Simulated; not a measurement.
# 2H-WTe2 monolayer in a perpendicular field, part 2 of 2

Aim: how the 2H-WTe2 monolayer screens a field along its normal, and what the field does to its bands. A positive field points along +c.

Plane-wave DFT, PBE-D3(BJ), built-in PAW.

So far. Step 2 (Relaxation): The lattice constant a goes from 3.550 to 3.510 Å.

### Step 3. Atoms held, field 0

A sawtooth potential applies the field, turning back in the middle of the vacuum. With the dipole correction the typed value is the field outside the slab. The induced dipole is small, so the SCF threshold is tight.

The cell differs from the one that the last finished run ended in (c 38.984 → 21.648 Å).

Contents of input.yaml:

```yaml
crystal:
  lattice:
    - [3.5096991505, 0.0, 0.0]
    - [-1.7548495753, 3.039488624, 0.0]
    - [0.0, 0.0, 21.6482635871]
  atoms:
    - { symbol: Te, position: [0.3333333333, 0.6666666667, 0.4157377317] }
    - { symbol: W, position: [0.0, 0.0, 0.5] }
    - { symbol: Te, position: [0.3333333333, 0.6666666667, 0.5842622683] }
kpoints:
  mp_grid: { grid: [18, 18, 1] }
  band_path:
    path: [[0, 0, 0], [0.5, 0, 0], [0.33333333, 0.33333333, 0], [0, 0, 0]]
    npoints: 16
hamiltonian:
  xc: pbe
  dispersion: d3bj
scf:
  occupations: { method: fermi_dirac, width: 0.02585 }
  convergence: { dr2_threshold: 1.0e-10 }
efield:
  axis: 3
  dipole_correction: true
  ramp_position: 0.97
  ramp_width: 0.06
  amplitude: 0
output:
  dos: { projected: true, e_range: [-6, 5] }
  write_potential: true
  write_density: true
  volumetric_format: npy
  elf: true
```

Launch:

```bash
$ dft run input.yaml --threads 2 --pin off --max-ram 3072MiB --backend cpu --events-out ev --progress --plain --runs-dir out
```

Numbers of over 12 decimals in the logs are rounded to 6 here.

Log:

```text
[...]
Crystal: 3 atoms, lattice volume = 230.937 Å³
Basis set: ecut = 420 eV, 4495 PW (Γ)
Bands: 28, of which v1, the nominal top of the filled ones, is band 23 counted from 1 (22 counted from 0)
Symmetry: 6 space group operations
k-points: 37 of 324 (time reversal used)
[...]
SCF iter   1: F=—  HF=-24346.079741 eV  |F-HF|=—  |Δ(HF+E_count)|=         —  Δρ=2.59e-3  dr2=7.67e-3  ethr=1.77e-3  p=0.000 e·Å  D=1.16e-13 V/Å  ΔV_dip=-0.00 eV  dr2_dipole=4.13e-9  V_vac-E_F(+/−)=4.21/4.21 eV  ⟨swp⟩=10.0  Hψ=5538  notcnv=0
efield: sawtooth ramp at fractional position 0.9700 (set: `efield.ramp_position`, or a place that a band, a saddle search or an elastic batch's reference lends), width 0.0600; the density the first Hamiltonian is built on has a dipole p = 0.000 e·Å; the dipole correction subtracts the counter field D = 1.16e-13 V/Å, which shifts the + side's vacuum level by -0.00 eV against the − side's; the planar-averaged density in the ramp window peaks in size at 1.7e-5 e/Å³
[...]
SCF iter   2: F=—  HF=-24346.083897 eV  |F-HF|=—  |Δ(HF+E_count)|=   4.16e-3  Δρ=1.40e-3  dr2=2.30e-3  ethr=1.67e-5  p=-0.000 e·Å  D=-1.39e-5 V/Å  ΔV_dip=0.00 eV  dr2_dipole=2.15e-8  V_vac-E_F(+/−)=4.14/4.14 eV  ⟨swp⟩=2.1  Hψ=2303  notcnv=0  defer=32
[...]
SCF iter  10: F=-24346.086518 eV  HF=-24346.086518 eV  |F-HF|=1.20e-10  |Δ(HF+E_count)|=   1.39e-9  Δρ=1.40e-7  dr2=4.96e-11  ethr=1.00e-12  p=0.000 e·Å  D=4.62e-8 V/Å  ΔV_dip=-0.00 eV  dr2_dipole=2.47e-13  V_vac-E_F(+/−)=4.05/4.05 eV  ⟨swp⟩=8.5  Hψ=3888  notcnv=0
SCF 1 converged in 10 iterations: F = -24346.086518 eV  dr2 = 4.96e-11
[...]
NSCF: frozen V_eff on 49 k-points
efield: sawtooth ramp at fractional position 0.9700 (kept from the solve that this one continues, or follows in the run), width 0.0600; the density the first Hamiltonian is built on has a dipole p = 0.000 e·Å; the dipole correction subtracts the counter field D = 4.62e-8 V/Å, which shifts the + side's vacuum level by -0.00 eV against the − side's; the planar-averaged density in the ramp window peaks in size at 3.5e-6 e/Å³
WARN: The output density's exchange-correlation potential varies sharply where the density is thin. Do not read a vacuum level from v_tot or v_xc, or from such a field of the output density. On a cell that repeats whose density bears no net charge and no dipole along the vacuum's axis use v_es (v_loc + v_h of the components); under efield.dipole_correction with no amplitude use v_es + v_field, which holds any externa [...]
SCF converged after 10 iterations
Free energy (F): -24346.086518 eV
[...]
Internal energy: -24346.086518 eV  (E = F + TS)
E sigma→0 (E₀):  -24346.086518 eV
Fermi energy:    1.635823 eV
Dipole field:    D = 0.000001 V/Å  (p = 0.000001 e·Å, saw-weighted, corrected)
Work function:   Φ+ = 4.0461 eV   Φ− = 4.0461 eV
Levels:          The Fermi level and band energies are counted from a zero that moves with the ramp; work functions are not
[...]
--- Band table (eV; the first three rows and the last of 37) ---
  k-point 0: bands = [... 19 lower, -0.7199, 0.2006, 0.2006, 0.4031, 4.2218, 4.2218, 4.4865, 4.4865, ... 1 higher]
  k-point 1: bands = [... 19 lower, -0.6810, 0.1315, 0.1985, 0.4043, 4.0341, 4.1507, 4.2757, 4.3890, ... 1 higher]
  k-point 2: bands = [... 19 lower, -0.5677, -0.0548, 0.1460, 0.3938, 3.5653, 3.6646, 4.1358, 4.4144, ... 1 higher]
  k-point 36: bands = [... 19 lower, -2.2528, -2.1682, -0.9244, 1.0387, 2.2375, 3.0450, 3.9611, 5.2235, ... 1 higher]
```

Elapsed: 11 s, on 2 threads of Intel Xeon 6975P-C (Granite Rapids), shared host; peak memory 0.65 GiB.

Reading the cycles: dr2 is the Hartree energy of the density residual (eV), the measure of convergence; HF is the Harris–Foulkes estimate of the energy, which meets the free energy F at convergence.

Numbers from this step:

```
gap on the k-mesh                  : 1.199 eV
dipole along the normal            : 8.54e-7 e·Å
gap along the path                 : 1.199 eV
smallest direct gap along the path : 1.199 eV
ionisation energy, upper face      : 4.643 eV
electron affinity, upper face      : 3.444 eV
gap, the smaller of path and mesh  : 1.199 eV
```

Running mean over a fixed 2.7 Å (it still follows the layers) of the planar mean; the ramp of the sawtooth is left out. Table of electron's electrostatic potential energy less the Fermi level by z:

| z (Å) | electron's electrostatic potential energy less the Fermi level (eV) |
| --- | --- |
| 3.0 | 4.05 |
| 3.5 | 4.05 |
| 4.0 | 4.05 |
| 4.5 | 4.04 |
| 5.0 | 4.04 |
| 5.5 | 4.02 |
| 6.0 | 3.95 |
| 6.5 | 3.68 |
| 7.0 | 2.63 |
| 7.5 | 1.38 |
| 8.0 | 0.404 |
| 8.5 | -1.23 |
| 9.0 | -3.16 |
| 9.5 | -5.70 |
| 10.0 | -7.31 |
| 10.5 | -8.28 |
| 11.0 | -8.50 |
| 11.5 | -7.62 |
| 12.0 | -6.31 |
| 12.5 | -3.91 |
| 13.0 | -1.74 |
| 13.5 | -0.0363 |
| 14.0 | 1.13 |
| 14.5 | 2.20 |
| 15.0 | 3.48 |
| 15.5 | 3.90 |
| 16.0 | 4.01 |
| 16.5 | 4.04 |
| 17.0 | 4.04 |
| 17.5 | 4.05 |
| 18.0 | 4.05 |
| 18.5 | 4.05 |

The density of states has structure finer than the step of the table below, so its rows give means over 0.25 eV, whole bins alone (the curve runs from -6 to 2.6 eV). Peaks (eV: height): -4.240: 6.16, -4.180: 7.96, -2.440: 8.74, -1.950: 7.54, -1.230: 6.53, 1.250: 6.31, 1.440: 9.35.

The density of states by energy, zero at the Fermi level of the run, which the smearing sets inside the gap; means over each step:

| energy (eV) | density of states (states/eV a cell) |
| --- | --- |
| -5.75 | 1.82 |
| -5.50 | 2.16 |
| -5.25 | 3.05 |
| -5.00 | 0.964 |
| -4.75 | 1.20 |
| -4.50 | 2.43 |
| -4.25 | 4.46 |
| -4.00 | 0.821 |
| -3.75 | 2.57 |
| -3.50 | 2.48 |
| -3.25 | 2.50 |
| -3.00 | 2.62 |
| -2.75 | 1.72 |
| -2.50 | 4.11 |
| -2.25 | 3.64 |
| -2.00 | 3.88 |
| -1.75 | 2.49 |
| -1.50 | 2.14 |
| -1.25 | 3.33 |
| -1.00 | 3.25 |
| -0.75 | 0.749 |
| -0.50 | 0.0149 |
| -0.25 | 0 |
| 0.00 | 0 |
| 0.25 | 0 |
| 0.50 | 0.00686 |
| 0.75 | 1.78 |
| 1.00 | 3.60 |
| 1.25 | 2.64 |
| 1.50 | 5.52 |
| 1.75 | 4.27 |
| 2.00 | 2.53 |
| 2.25 | 1.63 |

Projected DOS per atom over height of the atomic layer and energy from the Fermi level. Layers: Te W Te from below.

Values in states/eV, 22 rows by 3 columns, each cell a mean:
```
0.38 0.68 0.38
0.56 1.16 0.56
0.81 2.78 0.81
0.39 2.51 0.39
0.43 1.93 0.43
0.01 0.05 0.01
0.00 0.00 0.00
0.00 0.00 0.00
0.06 0.46 0.06
0.68 1.92 0.68
0.52 1.24 0.52
0.88 1.48 0.88
1.31 1.43 1.31
0.64 0.85 0.64
0.72 1.12 0.72
0.76 0.93 0.76
0.69 0.54 0.69
1.11 1.08 1.11
0.66 0.49 0.66
0.47 0.36 0.47
1.02 0.82 1.02
0.58 0.53 0.58
```
Columns: height of the atomic layer (Å) from 9 to 12.6; rows upwards: energy from the Fermi level (eV) from -5.96 to 2.59.

The electronic bands at the labelled points (eV, zero at the Fermi level of the run, which the smearing sets inside the gap):

| point | band 20 | band 21 | band 22 | band 23 | band 24 | band 25 | band 26 | band 27 |
| --- | --- | --- | --- | --- | --- | --- | --- | --- |
| Γ | -2.36 | -1.44 | -1.44 | -1.23 | 2.59 | 2.59 | 2.85 | 2.85 |
| halfway | -2.36 | -2.07 | -1.68 | -1.55 | 0.97 | 1.70 | 1.85 | 3.18 |
| M | -3.03 | -2.50 | -1.61 | -1.03 | 1.25 | 1.52 | 2.38 | 2.85 |
| halfway | -3.53 | -3.07 | -2.48 | -0.90 | 1.09 | 1.79 | 2.01 | 2.98 |
| K | -3.89 | -3.80 | -2.56 | -0.60 | 0.60 | 1.41 | 2.33 | 3.59 |
| halfway | -3.29 | -2.31 | -1.69 | -1.21 | 0.72 | 1.43 | 1.60 | 3.15 |
| Γ | -2.36 | -1.44 | -1.44 | -1.23 | 2.59 | 2.59 | 2.85 | 2.85 |

Electrostatic potential energy in the ca plane at fractional y = 0.667, with atoms of Te within 0.2 Å of it. With pseudopotentials it is smooth inside the atoms' cores, unlike the true potential.

Ten even steps from '0' (-17 eV) to '9' (18 eV), each cell a mean:
```
66666666666666666555554322345555566666666666
66666666666666666655554311345555666666666666
66666666666666666544444433444444566666666666
66666666666666665410013444431001456666666666
66666666666666665117711455412771156666666666
66666666666666664069960455406996046666666666
66666666666666664049940455404994046666666666
66666666666666665202202455420220356666666666
66666666666666665531134433443113556666666666
```
Columns run along c (16.0 Å, from fractional 0.09 to 0.83 of the cell; values clipped at the 3rd and 97th percentile), rows up along a (3.5 Å). Atoms in or near the plane, at fractional coordinates: Te at (0.42, 0.33), Te at (0.58, 0.33).

ELF in the ca plane at fractional y = 0.667, with atoms of Te within 0.2 Å of it. It is the smooth field of the valence electrons, not physical close to the nuclei.

Values, 5 rows by 16 columns, each cell a mean:
```
0.00 0.00 0.00 0.00 0.00 0.05 0.20 0.34 0.21 0.20 0.33 0.23 0.07 0.01 0.00 0.00
0.00 0.00 0.00 0.00 0.03 0.26 0.51 0.49 0.32 0.27 0.49 0.51 0.32 0.05 0.00 0.00
0.00 0.00 0.00 0.01 0.18 0.71 0.56 0.24 0.41 0.36 0.28 0.46 0.76 0.26 0.01 0.00
0.00 0.00 0.00 0.01 0.23 0.76 0.49 0.12 0.37 0.34 0.17 0.36 0.80 0.32 0.02 0.00
0.00 0.00 0.00 0.00 0.07 0.48 0.63 0.48 0.40 0.34 0.49 0.59 0.56 0.12 0.00 0.00
```
Columns run along c (16.0 Å, from fractional 0.09 to 0.83 of the cell), rows up along a (3.5 Å). Atoms in or near the plane, at fractional coordinates: Te at (0.42, 0.33), Te at (0.58, 0.33).

Valence density in the ca plane at fractional y = 0.667, with atoms of Te within 0.2 Å of it. It is the smooth field of the valence electrons, not physical close to the nuclei.

Values in units of 1e0 e/Å³, 5 rows by 16 columns, each cell a mean:
```
0.0 0.0 0.0 0.0 0.0 0.0 0.1 0.2 0.3 0.4 0.2 0.1 0.0 0.0 0.0 0.0
0.0 0.0 0.0 0.0 0.0 0.0 0.2 0.4 0.3 0.3 0.4 0.3 0.0 0.0 0.0 0.0
0.0 0.0 0.0 0.0 0.0 0.1 1.6 5.0 0.4 0.3 4.0 2.6 0.1 0.0 0.0 0.0
0.0 0.0 0.0 0.0 0.0 0.1 2.7 8.6 0.5 0.3 6.9 4.5 0.1 0.0 0.0 0.0
0.0 0.0 0.0 0.0 0.0 0.0 0.4 1.0 0.3 0.3 0.9 0.6 0.1 0.0 0.0 0.0
```
Columns run along c (16.0 Å, from fractional 0.09 to 0.83 of the cell), rows up along a (3.5 Å). Atoms in or near the plane, at fractional coordinates: Te at (0.42, 0.33), Te at (0.58, 0.33).

The gap is 1.20 eV, with the valence edge 4.64 eV and the conduction edge 3.44 eV under the upper vacuum level. Spin-orbit coupling, left out in this run, matters for the bands of elements this heavy.

### Step 4. Single point, field 0.1 V/Å

input.yaml: that of step 3 with these lines changed.

```diff
@@ -25,5 +25,4 @@
   ramp_width: 0.06
-  amplitude: 0
+  amplitude: 0.1
 output:
-  dos: { projected: true, e_range: [-6, 5] }
   write_potential: true
@@ -31,2 +30 @@
   volumetric_format: npy
-  elf: true
```

Log:

```text
[...]
Crystal: 3 atoms, lattice volume = 230.937 Å³
Basis set: ecut = 420 eV, 4495 PW (Γ)
Bands: 28, of which v1, the nominal top of the filled ones, is band 23 counted from 1 (22 counted from 0)
Symmetry: 6 space group operations
k-points: 37 of 324 (time reversal used)
[...]
k-point 0: bands = [... 19 lower, -0.7205, 0.2000, 0.2000, 0.4026, 4.2211, 4.2211, 4.4861, 4.4861, ... 1 higher]
  k-point 1: bands = [... 19 lower, -0.6816, 0.1309, 0.1977, 0.4039, 4.0325, 4.1490, 4.2748, 4.3888, ... 1 higher]
  k-point 2: bands = [... 19 lower, -0.5683, -0.0554, 0.1451, 0.3935, 3.5627, 3.6651, 4.1351, 4.4139, ... 1 higher]
  k-point 36: bands = [... 19 lower, -2.2534, -2.1689, -0.9249, 1.0381, 2.2369, 3.0444, 3.9605, 5.2226, ... 1 higher]
[key lines of the parts left out:]
SCF converged after 13 iterations
Free energy (F): -24346.088384 eV
Fermi energy:    1.635206 eV
Dipole field:    D = 0.029248 V/Å  (p = 0.037327 e·Å, saw-weighted, corrected)
```

Elapsed: 11 s, on 2 threads; peak memory 0.63 GiB.

The dipole is 0.0373 e·Å, and the gap 1.199 eV.

### Step 5. Single point, field -0.1 V/Å

input.yaml: that of step 4 with these lines changed.

```diff
@@ -25,3 +25,3 @@
   ramp_width: 0.06
-  amplitude: 0.1
+  amplitude: -0.1
 output:
```

Log:

```text
[...]
Crystal: 3 atoms, lattice volume = 230.937 Å³
Basis set: ecut = 420 eV, 4495 PW (Γ)
Bands: 28, of which v1, the nominal top of the filled ones, is band 23 counted from 1 (22 counted from 0)
Symmetry: 6 space group operations
k-points: 37 of 324 (time reversal used)
[...]
k-point 0: bands = [... 19 lower, -0.7205, 0.2000, 0.2000, 0.4026, 4.2211, 4.2211, 4.4861, 4.4861, ... 1 higher]
  k-point 1: bands = [... 19 lower, -0.6816, 0.1309, 0.1977, 0.4039, 4.0325, 4.1490, 4.2748, 4.3888, ... 1 higher]
  k-point 2: bands = [... 19 lower, -0.5683, -0.0554, 0.1451, 0.3935, 3.5627, 3.6651, 4.1351, 4.4139, ... 1 higher]
  k-point 36: bands = [... 19 lower, -2.2534, -2.1689, -0.9249, 1.0381, 2.2369, 3.0444, 3.9605, 5.2226, ... 1 higher]
[key lines of the parts left out:]
SCF converged after 13 iterations
Free energy (F): -24346.088384 eV
Fermi energy:    1.635205 eV
Dipole field:    D = -0.029248 V/Å  (p = -0.037327 e·Å, saw-weighted, corrected)
```

The job ended after 10 s (2 threads; peak memory 0.63 GiB; 20 s of CPU time).

The dipole is -0.0373 e·Å, and the gap 1.199 eV.

### Step 6. Response, atoms held

This step: plane-wave DFT, PBE-D3(BJ), built-in PAW; response to a field along the normal, atoms held.

The dipoles give the slope, and the difference of two potentials shows where the field is screened.

Numbers from this step:

| Property | Result |
| --- | --- |
| equivalent conductor thickness p/(ε₀AE) | 6.332 Å |
| distance between the outer atoms | 3.648 Å |

Dipole of the cell against applied field:

| applied field (V/Å) | dipole of the cell (e·Å) |
| --- | --- |
| -0.1000 | -0.0373 |
| 0.0000 | 8.5e-7 |
| 0.1000 | 0.0373 |

Local field over the applied field, running mean. From the potentials at -0.1 and 0.1 V/Å; running mean over 2.5 Å. Table of local field over applied field by z:

| z (Å) | local field over applied field |
| --- | --- |
| 4.5 | 0.996 |
| 5.0 | 0.990 |
| 5.5 | 0.974 |
| 6.0 | 0.934 |
| 6.5 | 0.851 |
| 7.0 | 0.712 |
| 7.5 | 0.544 |
| 8.0 | 0.371 |
| 8.5 | 0.213 |
| 9.0 | 0.101 |
| 9.5 | 0.0532 |
| 10.0 | 0.0397 |
| 10.5 | 0.0344 |
| 11.0 | 0.0333 |
| 11.5 | 0.0378 |
| 12.0 | 0.0474 |
| 12.5 | 0.0810 |
| 13.0 | 0.174 |
| 13.5 | 0.322 |
| 14.0 | 0.493 |
| 14.5 | 0.663 |
| 15.0 | 0.815 |
| 15.5 | 0.915 |
| 16.0 | 0.965 |
| 16.5 | 0.987 |
| 17.0 | 0.995 |
| 17.5 | 0.998 |

Electrons, planar mean, per unit field. Table of induced electron density by z:

| z (Å) | induced electron density (e/Å³ per V/Å) |
| --- | --- |
| 4.04 | 6.0e-6 |
| 4.47 | 1.5e-5 |
| 4.76 | 2.8e-5 |
| 5.20 | 6.8e-5 |
| 5.48 | 1.2e-4 |
| 5.92 | 2.8e-4 |
| 6.21 | 4.8e-4 |
| 6.64 | 0.00102 |
| 6.93 | 0.00161 |
| 7.36 | 0.00281 |
| 7.65 | 0.00339 |
| 8.08 | 0.00260 |
| 8.37 | 0.00117 |
| 8.80 | 8.3e-4 |
| 9.24 | 4.0e-4 |
| 9.53 | 3.3e-4 |
| 9.96 | -4.4e-4 |
| 10.25 | -5.2e-4 |
| 10.68 | -1.6e-4 |
| 10.97 | 1.6e-4 |
| 11.40 | 5.2e-4 |
| 11.69 | 4.4e-4 |
| 12.12 | -3.3e-4 |
| 12.41 | -4.0e-4 |
| 12.84 | -8.3e-4 |
| 13.28 | -0.00117 |
| 13.57 | -0.00260 |
| 14.00 | -0.00339 |
| 14.29 | -0.00281 |
| 14.72 | -0.00161 |
| 15.01 | -0.00102 |
| 15.44 | -4.8e-4 |
| 15.73 | -2.8e-4 |
| 16.16 | -1.2e-4 |
| 16.45 | -6.8e-5 |
| 16.89 | -2.8e-5 |
| 17.17 | -1.5e-5 |
| 17.61 | -6.0e-6 |

The smaller of the gaps on the path and on the k-mesh, counted as 0 under 0.03 eV. The gap stays at 1.20 eV for applied field from -0.1 to 0.1 V/Å.

By hand: between -0.1 and 0.1 V/Å the dipole changes by 0.07465 e·Å, a slope of 0.3733 e·Å²/V. A perfect conductor of thickness t has p = ε₀AEt, so t = 180.95 × 0.3733 / 10.668 = 6.33 Å (e/ε₀ = 180.95 V·Å, A in Å²).

The induced dipole is that of a conductor 6.33 Å thick.

### Step 7. Outcome

```yaml
gap_without_field: 1.20 eV
ionisation_energy_upper_face: 4.64 eV
electron_affinity_upper_face: 3.44 eV
equivalent_conductor_thickness_atoms_held: 6.33 Å
```

In words: The induced dipole equals that of a perfect conductor 6.33 Å thick, while the outer atoms lie 3.65 Å apart; an out-of-plane ε follows only once a thickness t is chosen, by 1 − 1/ε = 6.33 Å / t. The gap stays within 0.01 eV of 1.20 eV over the fields run, up to 0.1 V/Å in size. Semilocal functionals give gaps that are too small, and excitons are not included. Spin-orbit coupling is left out, which matters for the bands of elements this heavy.

[Logs are printed without paths, hosts, clocks, repeated set-up lines and the standing remarks that a program may print on its own settings, such as how far it seeks lower states.]

[Hosts, paths, dates, database ids (printed as entryN), source tags and the programs' standing remarks are cut or masked in the printed files.]

[Maps of the electrostatic potential energy from the program leave out the sawtooth potential of an applied field or a dipole correction, so their vacuum need not be flat; planar profiles and work functions include it.]

[The density of states shown here was stored with 400 of the rows of the run's finer table, so its peaks can read low, often by over a quarter, or be missed, and its means over a window can be off by a tenth or more.]
